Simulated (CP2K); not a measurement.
# Near-edge X-ray absorption of piperazine by TDDFT

Wanted: line positions and strengths at the C K edge of piperazine.

Method: linear-response TDDFT with core-valence separation, all-electron GAPW, in CP2K 2026.2.

## Step 1: The structure

Bond lengths: C1–C2 1.544 Å, C2–N3 1.474 Å, N3–C4 1.474 Å, C4–C5 1.544 Å, C1–N6 1.474 Å, C5–N6 1.474 Å, C1–H7 1.097 Å, C1–H8 1.096 Å, C2–H9 1.097 Å, C2–H10 1.096 Å, N3–H11 1.021 Å, C4–H12 1.096 Å, C4–H13 1.097 Å, C5–H14 1.097 Å. Angles: C1–C2–N3 113.0°, C1–C2–H9 109.8°, C1–C2–H10 109.3°, N3–C2–H9 109.1°, N3–C2–H10 108.7°, H9–C2–H10 106.7°, C2–C1–N6 113.0°, C2–C1–H7 109.8°, C2–C1–H8 109.3°, N6–C1–H7 109.1°, N6–C1–H8 108.7°, H7–C1–H8 106.7°, C2–N3–C4 109.4°, C2–N3–H11 107.7°.

## Step 2: Geometry

The start structure is a rough guess, built from the bonding pattern.

run.inp

```
&GLOBAL
  PROJECT mol
  RUN_TYPE GEO_OPT
  PRINT_LEVEL LOW
  PREFERRED_DIAG_LIBRARY SCALAPACK
&END GLOBAL
&MOTION
  &GEO_OPT
    OPTIMIZER BFGS
    MAX_ITER 60
    MAX_FORCE 6.0E-4
    MAX_DR 6.0E-3
    RMS_DR 3.0E-3
  &END GEO_OPT
&END MOTION
&FORCE_EVAL
  &DFT
    BASIS_SET_FILE_NAME BASIS_MOLOPT_UZH
    POTENTIAL_FILE_NAME POTENTIAL_UZH
    CHARGE 0
    &MGRID
      CUTOFF 320
      REL_CUTOFF 40
    &END MGRID
    &SCF
      EPS_SCF 1.0E-6
      MAX_SCF 60
    &END SCF
    &XC
      &XC_FUNCTIONAL PBE
      &END XC_FUNCTIONAL
    &END XC
  &END DFT
  &SUBSYS
    &CELL
      ABC 12 12 12
      PERIODIC XYZ
    &END CELL
    &TOPOLOGY
      &CENTER_COORDINATES
      &END CENTER_COORDINATES
    &END TOPOLOGY
    &COORD
      C     1.426900    0.053000    0.061100
      C     0.640700   -1.275600    0.069500
      N    -0.658300   -1.179400   -0.619500
      C    -1.426900   -0.053000   -0.061100
      C    -0.640700    1.275600   -0.069500
      N     0.658300    1.179400    0.619500
      H     1.731700    0.298700   -0.963700
      H     2.347300   -0.067100    0.643100
      H     0.475900   -1.604200    1.103100
      H     1.239400   -2.053800   -0.416600
      H    -0.473500   -0.971900   -1.601900
      H    -2.347300    0.067100   -0.643100
      H    -1.731700   -0.298700    0.963700
      H    -0.475900    1.604200   -1.103100
      H    -1.239400    2.053800    0.416600
      H     0.473500    0.971900    1.601900
    &END COORD
    &KIND C
      BASIS_SET TZV2P-MOLOPT-PBE-GTH-q4
      POTENTIAL GTH-PBE-q4
    &END KIND
    &KIND N
      BASIS_SET TZV2P-MOLOPT-PBE-GTH-q5
      POTENTIAL GTH-PBE-q5
    &END KIND
    &KIND H
      BASIS_SET TZV2P-MOLOPT-PBE-GTH-q1
      POTENTIAL GTH-PBE-q1
    &END KIND
  &END SUBSYS
&END FORCE_EVAL
```

The run is started by

```
OMP_NUM_THREADS=2 cp2k.psmp -i run.inp -o run.out
```

Numbers of over 12 decimals in the logs are rounded to 6 here.

The log of the run:

```text
 [... set-up and first SCF ...]
    13 DIIS/Diag.  0.86E-06    1.4     0.00000092       -48.5779359120 -1.92E-11
  *** SCF run converged in    13 steps ***
  Electronic density on regular grids:        -36.0000000000        0.0000000000
  Core density on regular grids:               35.9999999976       -0.0000000024
  Total charge density on r-space grids:       -0.0000000024
  Total charge density g-space grids:          -0.0000000024
  Overlap energy of the core charge distribution:               2.33811e-06
[...]
Total charge density on r-space grids:       -0.0000000023
  Total charge density g-space grids:          -0.0000000023
  Overlap energy of the core charge distribution:               1.98149e-06
  Self energy of the core charge distribution:               -117.084921
  Core Hamiltonian energy:                                     36.460452
  Hartree energy:                                              47.746529
  Exchange-correlation energy:                                -15.701668
  Total energy:                                               -48.579606
 ENERGY| Total FORCE_EVAL ( QS ) energy [hartree]            -48.579606
```

Run time: 2.9 min. Hardware: 2 threads of Arm Neoverse V1, shared host; peak memory 1 GiB.

The optimisation converged. Bond lengths (Å): C1–C2 1.537, C1–N6 1.473, C2–N3 1.472, N3–C4 1.473, C4–C5 1.537, C5–N6 1.472, C–H 1.101 to 1.104, N–H 1.024.

## Step 3: C K edge, PBEh(45%), aug-cc-pVDZ

One atom of each bonding pattern is excited: C1 (bonded to C, N and 2 H), counted 4 times.

run.inp

```
&GLOBAL
  PROJECT mol
  RUN_TYPE ENERGY
  PRINT_LEVEL LOW
  PREFERRED_DIAG_LIBRARY SCALAPACK
&END GLOBAL
&FORCE_EVAL
  &DFT
    BASIS_SET_FILE_NAME EMSL_BASIS_SETS
    POTENTIAL_FILE_NAME POTENTIAL
    AUTO_BASIS RI_XAS MEDIUM
    CHARGE 0
    &MGRID
      CUTOFF 300
      REL_CUTOFF 50
      NGRIDS 5
    &END MGRID
    &QS
      METHOD GAPW
    &END QS
    &POISSON
      PERIODIC NONE
      PSOLVER WAVELET
    &END POISSON
    &SCF
      SCF_GUESS ATOMIC
      EPS_SCF 1.0E-07
      MAX_SCF 60
    &END SCF
    &XC
      &XC_FUNCTIONAL
        &HYB_GGA_XC_PBEH
          _BETA 0.45
        &END HYB_GGA_XC_PBEH
      &END XC_FUNCTIONAL
      &HF
        FRACTION 0.45
        &MEMORY
          MAX_MEMORY 6000
        &END MEMORY
      &END HF
    &END XC
    &XAS_TDP
      &DONOR_STATES
        DEFINE_EXCITED BY_INDEX
        ATOM_LIST 1
        STATE_TYPES 1s
        N_SEARCH 6
        LOCALIZE
      &END DONOR_STATES
      TAMM_DANCOFF T
      N_EXCITED 30
      GRID C 150 200
      &KERNEL
        RI_REGION 3
        &XC_FUNCTIONAL
          &HYB_GGA_XC_PBEH
            _BETA 0.45
          &END HYB_GGA_XC_PBEH
        &END XC_FUNCTIONAL
        &EXACT_EXCHANGE
          FRACTION 0.45
        &END EXACT_EXCHANGE
      &END KERNEL
    &END XAS_TDP
    &LOCALIZE
    &END LOCALIZE
  &END DFT
  &SUBSYS
    &CELL
      ABC 13 13 13
      PERIODIC NONE
    &END CELL
    &TOPOLOGY
      &CENTER_COORDINATES
      &END CENTER_COORDINATES
    &END TOPOLOGY
    &COORD
      C     1.436831    0.047451    0.060102
      C     0.658448   -1.278428    0.065160
      N    -0.663693   -1.190196   -0.576467
      C    -1.436831   -0.047451   -0.060102
      C    -0.658448    1.278428   -0.065160
      N     0.663693    1.190196    0.576467
      H     1.737300    0.289786   -0.974568
      H     2.362189   -0.042428    0.650075
      H     0.499593   -1.603173    1.108768
      H     1.236087   -2.072236   -0.433181
      H    -0.537373   -1.077454   -1.586478
      H    -2.362189    0.042428   -0.650075
      H    -1.737300   -0.289786    0.974568
      H    -0.499593    1.603173   -1.108768
      H    -1.236087    2.072236    0.433181
      H     0.537373    1.077454    1.586478
    &END COORD
    &KIND C
      BASIS_SET aug-cc-pVDZ
      POTENTIAL ALL
    &END KIND
    &KIND N
      BASIS_SET aug-cc-pVDZ
      POTENTIAL ALL
    &END KIND
    &KIND H
      BASIS_SET aug-cc-pVDZ
      POTENTIAL ALL
    &END KIND
  &END SUBSYS
&END FORCE_EVAL
```

The log of the run:

```text
[banner, memory and clock lines left out]
 [... set-up lines ...]
 [... banner ...]
 TOTAL NUMBERS AND MAXIMUM NUMBERS
  Total number of            - Atomic kinds:                                   3
                             - Atoms:                                         16
                             - Shell sets:                                    98
                             - Shells:                                       104
                             - Primitive Cartesian functions:                172
                             - Cartesian basis functions:                    240
                             - Spherical basis functions:                    228
  Maximum angular momentum of the orbital basis functions:                     2
 SCF PARAMETERS         Density guess:                                    ATOMIC
                        max_scf:                                              60
                        max_scf_history:                                       0
                        max_diis:                                              4
                        eps_scf:                                        1.00E-07
                        eps_scf_history:                                0.00E+00
                        eps_diis:                                       1.00E-01
                        eps_eigval:                                     1.00E-05
                        level_shift [a.u.]:                             0.000000
                        Mixing method:                           DIRECT_P_MIXING
                        No outer SCF
 Extrapolation method: initial_guess
 Number of electrons:                                                         48
 Number of occupied orbitals:                                                 24
 Number of molecular orbitals:                                                24
 Number of orbital functions:                                                228
 Number of independent orbital functions:                                    228
 SCF WAVEFUNCTION OPTIMIZATION
  Step     Update method      Time    Convergence         Total energy    Change
     1 P_Mix/Diag. 0.40E+00   28.8     0.39646087      -269.5618753215 -2.70E+02
     2 P_Mix/Diag. 0.40E+00    4.7     0.26718393      -268.5427170448  1.02E+00
     3 P_Mix/Diag. 0.40E+00    4.8     0.17423337      -268.0979955482  4.45E-01
     4 P_Mix/Diag. 0.40E+00    4.9     0.11158777      -267.8949817401  2.03E-01
     5 P_Mix/Diag. 0.40E+00    4.8     0.07098598      -267.7969041631  9.81E-02
     6 DIIS/Diag.  0.36E-02    4.8     0.04947019      -267.7468629720  5.00E-02
     7 DIIS/Diag.  0.34E-03    4.8     0.00111204      -267.6848975625  6.20E-02
     8 DIIS/Diag.  0.12E-03    4.8     0.00058996      -267.6848990251 -1.46E-06
     9 DIIS/Diag.  0.17E-03    4.8     0.00035133      -267.6848990958 -7.07E-08
    10 DIIS/Diag.  0.60E-04    4.8     0.00012764      -267.6848991959 -1.00E-07
    11 DIIS/Diag.  0.94E-05    4.7     0.00000747      -267.6848992228 -2.70E-08
    12 DIIS/Diag.  0.28E-05    4.8     0.00000134      -267.6848992231 -3.15E-10
    13 DIIS/Diag.  0.69E-06    4.8     0.00000049      -267.6848992231 -1.72E-11
    14 DIIS/Diag.  0.33E-06    4.8     0.00000020      -267.6848992231 -1.08E-12
    15 DIIS/Diag.  0.19E-06    4.8     0.00000006      -267.6848992231 -6.25E-13
  *** SCF run converged in    15 steps ***
  Electronic density on regular grids:        -36.7291926072       11.2708073928
  Core density on regular grids:               48.0000000000       -0.0000000000
  Hard and soft densities (Lebedev):         -246.4808189894     -235.2100113353
  Total Rho_soft + Rho1_hard - Rho1_soft      -48.0000002612
  Total charge density (r-space):              -0.0000002612
  Total Rho_soft + Rho0_soft (g-space):        -0.0000003386
  Overlap energy of the core charge distribution:               5.46398e-06
  Self energy of the core charge distribution:               -226.154880
  Core Hamiltonian energy:                                    -39.041036
  Hartree energy:                                              86.035198
  Exchange-correlation energy:                                 -9.555414
  Hartree-Fock Exchange energy:                               -16.886954
  GAPW| Exc from hard and soft atomic rho1:                   -12.578854
  GAPW| local Eh = 1 center integrals:                        -49.502965
  Total energy:                                              -267.684899
  !===========================================================================!
  !                              XAS TDP                                      !
  !    Starting TDDFPT driven X-rays absorption spectroscopy calculations     !
  !===========================================================================!
  # Create and initialize the XAS_TDP environment
 LOCALIZE| The spread relative to a set of orbitals is computed
 LOCALIZE| Orbitals to be localized: Those with index between          1 and        6
 LOCALIZE| Spread defined by the Berry phase operator
 LOCALIZE| Optimal unitary transformation generated by Jacobi algorithm
  XAS_TDP| Reference calculation: Restricted Closed-Shell Kohn-Sham
  XAS_TDP| Tamm-Dancoff Approximation (TDA): On
  XAS_TDP| Transition Dipole Representation: VELOCITY
  XAS_TDP| EPS_PGF_XAS: 1.0E-05 (= EPS_PGF_ORB)
  XAS_TDP| EPS_FILTER: 1.0E-10
  XAS_TDP| Radial Grid(s) Info: Kind,  na,  nr
                                   C, 150, 200
  XAS_TDP| RI Region's Radius:  3.00 Ang
  XAS_TDP| XC Kernel Functional(s) used for the kernel:
 [... set-up lines ...]
  XAS_TDP| Exact Exchange Kernel: Yes
  EXACT_EXCHANGE| Scale: 0.450
  EXACT_EXCHANGE| Potential : Coulomb
  EXACT_EXCHANGE| EPS_SCREENING: 1.0E-08
  XAS_TDP| Overlap matrix occupation:  1.00
  # Localizing core orbitals for better identification
    Spread Functional     sum_in -w_i ln(|z_in|^2)    sum_in w_i(1-|z_in|^2)
                          sum_in w_i(1-|z_in|^2)/n
    Initial Spread (Berry) :                47.3973039723       41.7100847912
                                             6.9516807985
    Localization by iterative Jacobi rotation
    Localization  for spin   1 converged in      4 iterations
    Spread Functional     sum_in -w_i ln(|z_in|^2)    sum_in w_i(1-|z_in|^2)
                          sum_in w_i(1-|z_in|^2)/n
    Total Spread (Berry) :                   0.5353452947        0.5348138777
                                             0.0891356463
  # Diagonalize localized MOs wrt the KS matrix in the subspace of each excited
    atom for better donor state identification.
  # Assign the relevant subset of the    6  lowest energy MOs to excited atoms
                    Associated    Associated        Distance to   MO spread (Ang^2)
  Spin  MO index    atom index     atom kind    MO center (Ang)   -w_i ln(|z_ij|^2)
     1         3             1             C          4.464E-05           2.755E-02
  # Integrating the xc kernel on the atomic grids ...
      Excited atom, natoms in RI_REGION:
                 1                   13
  # Computing the RI 3-center Coulomb integrals ...
  # Computing the RI 3-center Exchange integrals for batch    1(/   1) of 1 atoms of kind: C
  # Start of calculations for donor state of type 1s for atom   1 of kind C
    The following localized MO(s) have been associated with the donor state(s)
    based on the overlap with the components of a minimal STO basis:
                                             Spin   MO index     overlap(sum)
                                                1          3          0.99316
    The next best overlap for spin 1 is 0.00000 for MO with index    1
    Mulliken population analysis retricted to the associated MO(s) yields:
                                                  Spin  MO index     charge
                                                     1         3      0.993
    Calculations done:
    First singlet XAS excitation energy (eV):                284.306875
  !===========================================================================!
  !     End of TDDFPT driven X-rays absorption spectroscopy calculations      !
  !===========================================================================!
 ENERGY| Total FORCE_EVAL ( QS ) energy [hartree]           -267.684899
```

Wall time 1.7 min (2 threads); peak memory 2.7 GiB; 3.2 min of CPU time.

228 basis functions. The leading line of an atom is its first one with 35 % of the strongest within 2.5 eV of its lowest line over the strength cut. The first lines with a strength over 0.0015, states within 0.01 eV together:

```csv
atom,energy (eV),states,"strength, one atom"
"C1 (bonded to C, N and 2 H), 4 alike",284.31,1,0.0128
,284.70,1,0.0154
,285.33,1,0.0037
,285.52,1,0.0041
,285.80,1,0.0049
,285.95,1,0.0073
,286.58,1,0.0040
```

On this uncorrected scale the thresholds (GW2X ionisation energy less its shift, from the run below) lie at C1 286.3 eV; lines above them are discretised continuum.

Broadened with Gaussians of full width 0.5 eV, alike atoms added (oscillator strength per eV; rows of zeros left out):

| E (eV) | sum |
| --- | --- |
| 283.75 | 0.003 |
| 284.00 | 0.035 |
| 284.25 | 0.105 |
| 284.50 | 0.138 |
| 284.75 | 0.124 |
| 285.00 | 0.053 |
| 285.25 | 0.045 |
| 285.50 | 0.071 |
| 285.75 | 0.094 |
| 286.00 | 0.085 |
| 286.25 | 0.044 |
| 286.50 | 0.066 |
| 286.75 | 0.136 |
| 287.00 | 0.143 |
| 287.25 | 0.109 |
| 287.50 | 0.110 |
| 287.75 | 0.138 |
| 288.00 | 0.151 |
| 288.25 | 0.132 |
| 288.50 | 0.091 |
| 288.75 | 0.087 |
| 289.00 | 0.103 |
| 289.25 | 0.090 |
| 289.50 | 0.066 |
| 289.75 | 0.038 |

## Step 4: GW2X correction, C K edge

Changed: GW2X switched on. The orbitals of the earlier run with this functional and basis are copied in, so most of the SCF is skipped.

Changes to run.inp since step 3:

```diff
@@ -25,3 +25,3 @@
     &SCF
-      SCF_GUESS ATOMIC
+      SCF_GUESS RESTART
       EPS_SCF 1.0E-07
@@ -64,2 +64,4 @@
       &END KERNEL
+      &GW2X
+      &END GW2X
     &END XAS_TDP
```

The log of the run:

```text
 [... SCF ...]
 Total energy:                                              -267.684899
 [...]
  # Start of calculations for donor state of type 1s for atom   1 of kind C
    The following localized MO(s) have been associated with the donor state(s)
    based on the overlap with the components of a minimal STO basis:
                                             Spin   MO index     overlap(sum)
                                                1          3          0.99316
    The next best overlap for spin 1 is 0.00000 for MO with index    1
    Mulliken population analysis retricted to the associated MO(s) yields:
                                                  Spin  MO index     charge
                                                     1         3      0.993
    - GW2X correction for donor MO with spin  1 and MO index    3:
                             iteration                convergence (eV)
                                     1                       11.650050
                                     2                        1.423053
                                     3                        0.010204
                                     4                        0.000000
      Final GW2X shift for this donor MO (eV):   6.002932
    Calculations done:
    First singlet XAS excitation energy (eV):                290.309809
    Ionization potentials for XPS (GW2X):                    292.350398
  !===========================================================================!
  !     End of TDDFPT driven X-rays absorption spectroscopy calculations      !
  !===========================================================================!
 ENERGY| Total FORCE_EVAL ( QS ) energy [hartree]           -266.190243
```

Elapsed: 41 s, on 2 threads; peak memory 2.7 GiB; 75 s of CPU time.

The closing ENERGY line (-266.190 Ha) differs from the SCF total energy (-267.685 Ha); it is printed after the GW2X step and isn't used here.

Against PBEh(45%) in aug-cc-pVDZ, the leading line moves by +6.00 eV, to 290.31 eV.

```csv
atom,GW2X shift (eV),core ionisation energy (eV),leading line (eV),term value (eV)
C1,6.00,292.35,290.31,2.04
```

## Step 5: Another functional, C K edge

Changed: functional from PBEh(45%) to PBEh(60%).

Changes to run.inp since step 3:

```diff
@@ -32,3 +32,3 @@
         &HYB_GGA_XC_PBEH
-          _BETA 0.45
+          _BETA 0.60
         &END HYB_GGA_XC_PBEH
@@ -36,3 +36,3 @@
       &HF
-        FRACTION 0.45
+        FRACTION 0.6
         &MEMORY
@@ -57,3 +57,3 @@
           &HYB_GGA_XC_PBEH
-            _BETA 0.45
+            _BETA 0.60
           &END HYB_GGA_XC_PBEH
@@ -61,3 +61,3 @@
         &EXACT_EXCHANGE
-          FRACTION 0.45
+          FRACTION 0.6
         &END EXACT_EXCHANGE
```

The log of the run:

```text
 [... SCF ...]
 Total energy:                                              -267.713973
 [...]
  # Start of calculations for donor state of type 1s for atom   1 of kind C
    The following localized MO(s) have been associated with the donor state(s)
    based on the overlap with the components of a minimal STO basis:
                                             Spin   MO index     overlap(sum)
                                                1          3          0.99400
    The next best overlap for spin 1 is 0.00000 for MO with index    1
    Mulliken population analysis retricted to the associated MO(s) yields:
                                                  Spin  MO index     charge
                                                     1         3      0.994
    Calculations done:
    First singlet XAS excitation energy (eV):                288.999462
  !===========================================================================!
  !     End of TDDFPT driven X-rays absorption spectroscopy calculations      !
  !===========================================================================!
 ENERGY| Total FORCE_EVAL ( QS ) energy [hartree]           -267.713973
```

Elapsed: 1.7 min, on 2 threads; peak memory 2.7 GiB.

Against PBEh(45%) in aug-cc-pVDZ, the leading line moves by +4.69 eV, to 289.00 eV; the strength of C1's goes from 0.0128 to 0.0238.

[end of part 1 of 2]

[Banner, clock and machine lines of the logs are left out without a mark of their own.]

[Logs are printed without paths, hosts, clocks, repeated set-up lines and the standing remarks that a program may print on its own settings, such as how far it seeks lower states.]

[Hosts, paths, dates, database ids (printed as entryN), source tags and the programs' standing remarks are cut or masked in the printed files.]
